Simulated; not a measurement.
# A ladder of settings on generalised stacking fault on (110) of a LiCl-LiBr solid solution (56 atoms)

One fixed geometry of generalised stacking fault on (110) of a LiCl-LiBr solid solution (56 atoms) is solved on a ladder of settings. A setting counts as converged where the r.m.s. difference of forces stays under 1 % of the r.m.s. force.

Main program and level: unnamed code; Kohn-Sham DFT, PBE, PAW (set soft_2), plane waves.

### Step 1. Starting point

The cell holds 56 atoms: 28 Li, 10 Br and 18 Cl. Cell: a = 7.448 Å, b = 5.266 Å, c = 26.357 Å, α = 90.0°, β = 85.3°, γ = 90.0°. It derives from LiCl and LiBr. Rock-salt LiCl lattice (a = 5.2663 Å, the value set for the mixture), cell with z along [110], 2 x 1 x 7 periods; the third cell vector is tilted by 0.583 of 1/2[1-10] and lengthened by 0.2 Å, so the cell holds one fault; displaced by a Gaussian of 0.01 Å; 10 of 28 Cl sites given to Br at random (lattice constant by Vegard's rule between LiCl and LiBr).

Limits known from the start: The cell is under 6 Å thick along one periodic direction, so every atom has periodic images of itself close by, which move with it. The host structure and its lattice constant were typed by rule, without a check against the phase diagram.

### Step 2. Plane-wave single point

This run is the reference for what follows, at a cutoff of 420 eV.

Contents of input.yaml:

```yaml
crystal:
  lattice:
    - [7.44767, 0.0, 0.0]
    - [0.0, 5.2663, 0.0]
    - [2.17226, 0.0, 26.26686]
  atoms:
    - { symbol: Li, position: [0.71246, 0.00218, 0.992] }
    - { symbol: Br, position: [0.7292, 0.0014, 0.07085] }
    - { symbol: Li, position: [0.9591, 0.99891, 0.14148] }
    - { symbol: Cl, position: [0.68694, 0.00223, 0.21221] }
    - { symbol: Li, position: [0.91834, 0.00101, 0.28303] }
    - { symbol: Cl, position: [0.64591, 0.00063, 0.35393] }
    - { symbol: Li, position: [0.87462, 0.00064, 0.42515] }
    - { symbol: Cl, position: [0.60524, 0.00185, 0.49638] }
    - { symbol: Li, position: [0.8367, 0.00041, 0.56668] }
    - { symbol: Cl, position: [0.56513, 0.00094, 0.63754] }
    - { symbol: Li, position: [0.7947, 0.00077, 0.70841] }
    - { symbol: Cl, position: [0.52282, 0.99799, 0.77951] }
    - { symbol: Li, position: [0.75138, 0.9998, 0.85007] }
    - { symbol: Cl, position: [0.48138, 0.00101, 0.92026] }
    - { symbol: Li, position: [0.21226, 0.00418, 0.99257] }
    - { symbol: Br, position: [0.23029, 0.00428, 0.07067] }
    - { symbol: Li, position: [0.45769, 0.00107, 0.14098] }
    - { symbol: Cl, position: [0.18635, 0.00244, 0.2126] }
    - { symbol: Li, position: [0.41659, 0.00086, 0.28323] }
    - { symbol: Br, position: [0.14575, 0.99656, 0.35332] }
    - { symbol: Li, position: [0.37475, 0.00205, 0.42486] }
    - { symbol: Cl, position: [0.107, 0.99816, 0.49573] }
    - { symbol: Li, position: [0.33508, 0.00032, 0.5666] }
    - { symbol: Cl, position: [0.06617, 0.00087, 0.63782] }
    - { symbol: Li, position: [0.29464, 0.99943, 0.70851] }
    - { symbol: Cl, position: [0.02283, 0.99911, 0.77891] }
    - { symbol: Li, position: [0.2479, 0.99848, 0.84995] }
    - { symbol: Cl, position: [0.98103, 0.99613, 0.92143] }
    - { symbol: Li, position: [0.23229, 0.5052, 0.07052] }
    - { symbol: Cl, position: [0.9617, 0.4995, 0.14101] }
    - { symbol: Li, position: [0.18853, 0.5011, 0.2122] }
    - { symbol: Cl, position: [0.91743, 0.50118, 0.28328] }
    - { symbol: Li, position: [0.14549, 0.49792, 0.35374] }
    - { symbol: Br, position: [0.87335, 0.49807, 0.42484] }
    - { symbol: Li, position: [0.10736, 0.49838, 0.49532] }
    - { symbol: Cl, position: [0.83442, 0.49676, 0.56652] }
    - { symbol: Li, position: [0.06727, 0.49957, 0.63784] }
    - { symbol: Cl, position: [0.79202, 0.50368, 0.70815] }
    - { symbol: Li, position: [0.02279, 0.50033, 0.77933] }
    - { symbol: Cl, position: [0.75288, 0.49983, 0.85063] }
    - { symbol: Li, position: [0.9797, 0.50126, 0.92124] }
    - { symbol: Cl, position: [0.7123, 0.50093, 0.99157] }
    - { symbol: Li, position: [0.73049, 0.50282, 0.07082] }
    - { symbol: Br, position: [0.45783, 0.50002, 0.14193] }
    - { symbol: Li, position: [0.68812, 0.49862, 0.21185] }
    - { symbol: Br, position: [0.4177, 0.50284, 0.28276] }
    - { symbol: Li, position: [0.64789, 0.49897, 0.3542] }
    - { symbol: Br, position: [0.37422, 0.50279, 0.42484] }
    - { symbol: Li, position: [0.60602, 0.49823, 0.49621] }
    - { symbol: Cl, position: [0.33335, 0.49874, 0.56729] }
    - { symbol: Li, position: [0.564, 0.49871, 0.6377] }
    - { symbol: Br, position: [0.29318, 0.49958, 0.70849] }
    - { symbol: Li, position: [0.52251, 0.50001, 0.77954] }
    - { symbol: Br, position: [0.2498, 0.50152, 0.85002] }
    - { symbol: Li, position: [0.48032, 0.49745, 0.92088] }
    - { symbol: Br, position: [0.20972, 0.50399, 0.99235] }
kpoints:
  mp_grid: { grid: [2, 3, 1] }
hamiltonian:
  xc: pbe
scf:
  occupations: { method: fermi_dirac, width: 0.05 }
output:
  forces: true
  stress: true
  populations: intrinsic
  dos:
    method: { smearing: { sigma: 0.08 } }
    de: 0.1
    projected: { site_lists: { Br: [Br], Cl: [Cl], Li: [Li] } }
  eigenvalues: true
  write_density: true
  write_potential: true
  volumetric_format: npy
  elf: true
```

Command:

```console
dft run input.yaml --threads 4 --pin off --max-ram 8192MiB --backend cpu --events-out ev --progress --plain --runs-dir out
```

Numbers of over 12 decimals in the logs are rounded to 6 here.

Log:

```text
Engine: dft, x86_64-unknown-linux-gnu
Pseudopotentials: kind: paw
Pseudopotential: Li, paw, valence charge 3, recommended cutoff 420 eV (normal), Li.paw
Pseudopotential: Br, paw, valence charge 7, recommended cutoff 420 eV (normal), Br.paw
Pseudopotential: Cl, paw, valence charge 7, recommended cutoff 420 eV (normal), Cl.paw
[... 5 lines on functional and potentials left out ...]
Crystal: 56 atoms, lattice volume = 1030.230 Å³
Basis set: ecut = 420 eV, 20197 PW (Γ), exchange–correlation on 100×72×360 points (8 copies of the dense FFT grid, shifted against one another)
Bands: 196, of which v1, the nominal top of the filled ones, is band 140 counted from 1 (139 counted from 0)
Symmetry: 1 space group operations
Space group: P1 (ITA 1), of the structure as read, at distance tolerance 1.0e-4 Å
k-points: 4 of 6 (time reversal used)
[... 7 lines on functional and potentials left out ...]
Initial density: superposition of atomic densities (neutral atoms: chi_scale 0, normalization atom), corrected by the library's trained network
Initial wavefunctions: pseudopotential atomic-orbital guess
Functional: x = pbe(κ = 0.804, μ = 0.219515), c = pbe(β = 0.066725)
SCF iter   1: F=—  HF=-53088.127062 eV  |F-HF|=—  |Δ(HF+E_count)|=         —  Δρ=3.85e-4  dr2=7.57e-3  ethr=1.77e-3  ⟨swp⟩=12.8  Hψ=4908  notcnv=0  defer=65
preconditioner: auto → Resta (q_TF=auto, 2.196 Å⁻¹)  ε∞=2.9  [insulator: Δε(μ)=5.272 eV  Ē_g=12.475 eV  σ=0.050 eV  W_gap=1.00  n_scr=186 (ndim 8)  ℏωp=17.3 eV  f_vac=0.002  D(μ)=0.00/eV (n_scr^D=0)  ε∞_Penn≈2.9]
SCF iter   2: F=—  HF=-53088.124462 eV  |F-HF|=—  |Δ(HF+E_count)|=   2.60e-3  Δρ=2.33e-4  dr2=2.59e-3  ethr=2.71e-6  ⟨swp⟩=3.2  Hψ=1568  notcnv=0  defer=86
SCF iter   3: F=—  HF=-53088.123558 eV  |F-HF|=—  |Δ(HF+E_count)|=   9.04e-4  Δρ=9.58e-5  dr2=3.01e-4  ethr=9.23e-7  ⟨swp⟩=2.2  Hψ=947  notcnv=0  defer=86
SCF iter   4: F=—  HF=-53088.123500 eV  |F-HF|=—  |Δ(HF+E_count)|=   5.79e-5  Δρ=4.14e-5  dr2=5.35e-5  ethr=1.08e-7  ⟨swp⟩=2.0  Hψ=813  notcnv=0  defer=86
SCF iter   5: F=—  HF=-53088.122767 eV  |F-HF|=—  |Δ(HF+E_count)|=   7.33e-4  Δρ=1.24e-5  dr2=3.40e-6  ethr=1.91e-8  ⟨swp⟩=2.0  Hψ=1292  notcnv=0  defer=94
SCF iter   6: F=—  HF=-53088.122767 eV  |F-HF|=—  |Δ(HF+E_count)|=   3.01e-7  Δρ=3.40e-6  dr2=2.48e-7  ethr=1.21e-9  ⟨swp⟩=2.0  Hψ=921  notcnv=0  defer=94
SCF iter   7: F=-53088.122767 eV  HF=-53088.122767 eV  |F-HF|=1.25e-8  |Δ(HF+E_count)|=   4.07e-8  Δρ=1.01e-6  dr2=2.29e-8  ethr=3.57e-11  ⟨swp⟩=26.2  Hψ=7064  notcnv=0
SCF 1 converged in 7 iterations: F = -53088.122767 eV  dr2 = 2.29e-8
  greatest PAW one-centre occupation: 1.000 electrons in one spin orbital (limit 2), on the Li atom at site 14 (counted from 0), in its partial waves of l = 0
SCF converged after 7 iterations
Free energy (F): -53088.122767 eV
Harris-Foulkes:  -53088.122767 eV  (|F-HF|=1.25e-8)
Internal energy: -53088.122767 eV  (E = F + TS)
E sigma→0 (E₀):  -53088.122767 eV
Fermi energy:    4.824337 eV
--- Per-component energies (eV) ---
  E_band       = -2897.678203
  E_kinetic    = 4872.695035
  E_local      = -9217.121209  (includes V_loc(G=0)·N_el)
  E_nonlocal   = 289.169355
  E_hartree    = 2613.988919
  E_xc         = -4899.194174
  E_vxc        = -3652.226364  (∫ρ·V_xc dr)
  E_paw        = -34923.548414  (= ΣΔE_a)
  E_vpaw       = -418.176407  (= ΣTr[D̂ρ^β])
  E_aug_tail   = 0.002043  (compensation charges beyond the density's cutoff)
  E_ewald      = -11824.114322
  E_smearing   = -0.000000  (= −TS)
  E_closure    = 0.000000  (closes the sum)
  Σ components = -53088.122767   (vs F -53088.122767, Δ=0.00e0)
--- Forces (eV/Å), atoms counted from 1 ---
  atom   1  Li    -0.26433911    -0.00012066    -2.19282818
  atom   2  Br     0.40081777    -0.01231949     2.06858922
  atom   3  Li     0.00436389     0.00754770     0.18054555
  atom   4  Cl     0.08350062    -0.01450265     0.02073437
  atom   5  Li    -0.14671369    -0.00044523    -0.14430964
  atom   6  Cl     0.02471180     0.00774949    -0.00795459
  atom   7  Li    -0.11911090    -0.01884018     0.11139839
  atom   8  Cl    -0.00399909    -0.02836453     0.02920038
  atom   9  Li    -0.01299173     0.00018362     0.01353838
  atom  10  Cl     0.02706261    -0.01293493    -0.02096309
  atom  11  Li    -0.01279486    -0.00487324    -0.01191722
  atom  12  Cl     0.05878613     0.03284748    -0.00339999
  atom  13  Li    -0.00753665    -0.00187435     0.00725998
  atom  14  Cl     0.06161203     0.01010611     0.15843803
[...]
atom  55  Li     0.23541817     0.00753563     0.07034483
  atom  56  Br    -0.40494274    -0.03365083    -2.34660991
  max |Σ_I F_I| component: 1.55e-4 eV/Å
--- Stress (GPa, compression-positive) ---
        0.700406      -0.003935       0.393130
       -0.003935       0.754671       0.001377
        0.393131       0.001377       2.497510
  P = ⅓ Tr σ = 1.3175 GPa (13.175 kbar)
--- Band table (eV) ---
  k-point 0: bands = ["-42.1321", "-42.1237", "-42.1184", "-42.1164", [... 180 levels ...], "10.9604", "11.1529", "11.2072", "11.2087", "11.2501", "11.2543", "11.3072", "11.3720", "11.4239", "11.4654", "11.4749", "11.5061"]
[...]
--- intrinsic populations: 56 sites ---
  site symbol       q [e]
     0     Li      2.3239
     1     Br      7.6284
     2     Li      2.3408
[...]
55     Br      7.6298
  spilling = 0.000000 (of n_electrons = 280.000000)
```

It took 50 s on 4 threads of Intel Xeon Platinum 8259CL at 2.50GHz (Skylake/Cascade Lake), shared host; peak memory 3 GiB; 2.4 min of CPU time.

Reading the cycles: dr2 is the Hartree energy of the density residual (eV), the measure of convergence; HF is the Harris–Foulkes estimate of the energy, which meets the free energy F at convergence.

Numbers from this run:

- free energy: -53088.1228 eV
- free energy per atom: -948.0022 eV/atom
- SCF cycles: 7
- pressure: 1.318 GPa
- r.m.s. force component: 0.4546 eV/Å
- longest force: 2.414 eV/Å
- Fermi energy: 4.824 eV
- gap (highest filled to lowest empty level): 5.346 eV

The r.m.s. force component of 0.45 eV/Å and the pressure of 1.3 GPa set the scale for the differences below.

### Step 3. Functional RPBE

This functional strengthens the gradient correction of exchange, which tends to weaken binding against PBE.

This step: Kohn-Sham DFT, RPBE, PAW (set soft_2), plane waves.

input.yaml, the sections that differ from step 2:

```yaml
hamiltonian:
  xc: rpbe
output:
  forces: true
  stress: true
  populations: intrinsic
  dos:
    method: { smearing: { sigma: 0.15 } }
    de: 0.1
    projected: { site_lists: { Br: [Br], Cl: [Cl], Li: [Li] } }
  eigenvalues: true
# crystal, kpoints, scf: as in step 2
```

Log:

```text
[...]
Crystal: 56 atoms, lattice volume = 1030.230 Å³
Basis set: ecut = 420 eV, 20197 PW (Γ), exchange–correlation on 100×72×360 points (8 copies of the dense FFT grid, shifted against one another)
Bands: 196, of which v1, the nominal top of the filled ones, is band 140 counted from 1 (139 counted from 0)
Symmetry: 1 space group operations
[...]
k-points: 4 of 6 (time reversal used)
[...]
SCF iter   1: F=—  HF=-53237.512778 eV  |F-HF|=—  |Δ(HF+E_count)|=         —  Δρ=2.52e-3  dr2=7.23e-2  ethr=1.77e-3  ⟨swp⟩=12.5  Hψ=4769  notcnv=0  defer=60
[...]
SCF iter   6: F=—  HF=-53237.490315 eV  |F-HF|=—  |Δ(HF+E_count)|=   1.37e-5  Δρ=5.23e-6  dr2=4.62e-7  ethr=1.45e-9  ⟨swp⟩=2.0  Hψ=1187  notcnv=0  defer=182
SCF iter   7: F=-53237.490316 eV  HF=-53237.490315 eV  |F-HF|=8.01e-8  |Δ(HF+E_count)|=   7.30e-7  Δρ=1.75e-6  dr2=5.47e-8  ethr=3.57e-11  ⟨swp⟩=21.2  Hψ=5137  notcnv=0
SCF 1 converged in 7 iterations: F = -53237.490316 eV  dr2 = 5.47e-8
[...]
SCF converged after 7 iterations
Free energy (F): -53237.490316 eV
[...]
Internal energy: -53237.490316 eV  (E = F + TS)
E sigma→0 (E₀):  -53237.490316 eV
Fermi energy:    5.054405 eV
[...]
Σ components = -53237.490316   (vs F -53237.490316, Δ=0.00e0)
--- Forces (eV/Å), atoms counted from 1 ---
  atom   1  Li    -0.27443327    -0.00033660    -2.24848178
  atom   2  Br     0.41667465    -0.01270318     2.11047502
  atom   3  Li     0.00423544     0.00757343     0.18488609
  atom   4  Cl     0.09150985    -0.01678337     0.02330126
[...]
atom  56  Br    -0.41913538    -0.03560803    -2.40028178
  max |Σ_I F_I| component: 2.37e-4 eV/Å
--- Stress (GPa, compression-positive) ---
        2.486069      -0.003905       0.405239
       -0.003905       2.584904       0.001369
        0.405242       0.001369       4.363085
  P = ⅓ Tr σ = 3.1447 GPa (31.447 kbar)
--- Band table (eV) ---
[...]
--- intrinsic populations: 56 sites ---
  site symbol       q [e]
     0     Li      2.3159
     1     Br      7.6351
     2     Li      2.3332
[...]
55     Br      7.6366
  spilling = 0.000000 (of n_electrons = 280.000000)
```

Run time: 41 s. Hardware: 4 threads; peak memory 3 GiB; 2.1 min of CPU time.

Forces differ from the reference by 12 meV/Å r.m.s., 2.6 % of their size; the pressure by +1.8 GPa and the gap by +0.26 eV.

### Step 4. Support functions high

With localised support functions most steps grow linearly with size, though the diagonalisation grows faster unless the density matrix is cut; this run measures error and cost at this size. The level high gives here a grid of 48×30×144 points and a radius of 4.75 Å.

This step: Kohn-Sham DFT, PBE, PAW (set soft_2), localised support functions (high).

input.yaml, the sections that differ from step 3:

```yaml
hamiltonian:
  xc: pbe
scf:
  occupations: { method: fermi_dirac, width: 0.05 }
  eigensolver: { kind: { support_functions: { accuracy: high } } }
  mixing: { beta: 0.2 }
  max_iter: 150
output:
  forces: true
  stress: true
# crystal, kpoints: as in step 3
```

Log:

```text
Warning: scf.eigensolver.kind.support_functions: disabling space-group detection — the functions' gradient is summed over unrotated k-points, so no spatial operation reduces the k-mesh or symmetrises the density; time reversal is kept, so that k and −k are solved as one point where they differ and the mesh holds both, and exact exchange and, on two spinor components, a DFT+U term hold to it where the run has them: [...]
settings of this run that can trade accuracy for cost: scf.eigensolver.kind.support_functions [...]
[...]
Crystal: 56 atoms, lattice volume = 1030.230 Å³
Basis set: ecut = 420 eV, 20197 PW (Γ), exchange–correlation on 120×80×384 points (8 copies of the dense FFT grid, shifted against one another)
Bands: 168, of which v1, the nominal top of the filled ones, is band 140 counted from 1 (139 counted from 0)
Symmetry: 1 space group operations
k-points: 4 of 6 (time reversal used)
[...]
Eigensolver: Support functions (high, 48×30×144 points, laid for a spacing of at most 0.186952 Å, radius 4.748869 Å, 2 species' potentials softened for the grid, 3 wholly corrected for its errors in the mean over positions, 3 with the egg-box correction, energy correction by stochastic trace)
[...]
SCF iter   1: F=—  HF=-53085.705323 eV  |F-HF|=—  |Δ(HF+E_count)|=         —  Δρ=2.55e-2  dr2=6.84e0  ethr=1.00e-1
[...]
SCF iter  18: F=—  HF=-53088.138320 eV  |F-HF|=—  |Δ(HF+E_count)|=   3.25e-5  Δρ=3.13e-6  dr2=1.34e-7  ethr=7.03e-11  κ⁻¹=4.4e-6(r=7)
SCF iter  19: F=-53088.138350 eV  HF=-53088.138350 eV  |F-HF|=2.36e-8  |Δ(HF+E_count)|=   2.92e-5  Δρ=2.26e-6  dr2=5.71e-8  ethr=4.80e-11
SCF 1 converged in 19 iterations: F = -53088.139153 eV  dr2 = 5.71e-8
[...]
SCF converged after 19 iterations
Stability not checked: this state was not tested for a lower state beside it, because the mixer in use, unlike msr1, does not test its closes by its own steps (another_mixer; see scf.mixing.algorithm and scf.lower_state_search)
Free energy (F): -53088.139153 eV
[...]
Internal energy: -53088.139153 eV  (E = F + TS)
E sigma→0 (E₀):  -53088.139153 eV
Fermi energy:    4.824008 eV
[...]
Σ components = -53088.139153   (vs F -53088.139153, Δ=0.00e0)
--- Forces (eV/Å), atoms counted from 1 ---
  atom   1  Li    -0.26435379    -0.00016189    -2.19302946
  atom   2  Br     0.40079870    -0.01232190     2.06874926
  atom   3  Li     0.00438271     0.00758189     0.18058831
  atom   4  Cl     0.08346311    -0.01450212     0.02070248
[...]
atom  56  Br    -0.40496764    -0.03363656    -2.34673285
  max |Σ_I F_I| component: 2.92e-4 eV/Å
--- Stress (GPa, compression-positive) ---
        0.697862      -0.003940       0.393516
       -0.003940       0.751941       0.001380
        0.393517       0.001380       2.494862
  P = ⅓ Tr σ = 1.3149 GPa (13.149 kbar)
--- Band table (eV) ---
[...]
guard bands above this table: 24 of the run's 168 bands (output.publish_guard_bands: true publishes all)
[...]
```

The job ended after 4.2 min (4 threads; peak memory 3.3 GiB; 16 min of CPU time).

The program notes that the band table was not solved further than the SCF left it and it switched symmetry off.

Keys that differ from the reference: support_functions.accuracy = "high", scf.max_iter = 150 and scf.mixing.beta = 0.2.

Forces differ from the reference by 0.045 meV/Å r.m.s., 0.0099 % of their size, well within a tolerance of 1 %; the energy by -0.29 meV/atom. It took 4.2 min and 19 cycles; the reference's time can't be set against it, since the two runs asked for unlike analyses.

(Continued in part 2 of 3.)

[Logs are printed without paths, hosts, clocks, repeated set-up lines and the standing remarks that a program may print on its own settings, such as how far it seeks lower states.]

[Hosts, paths, dates, database ids (printed as entryN), source tags and the programs' standing remarks are cut or masked in the printed files.]
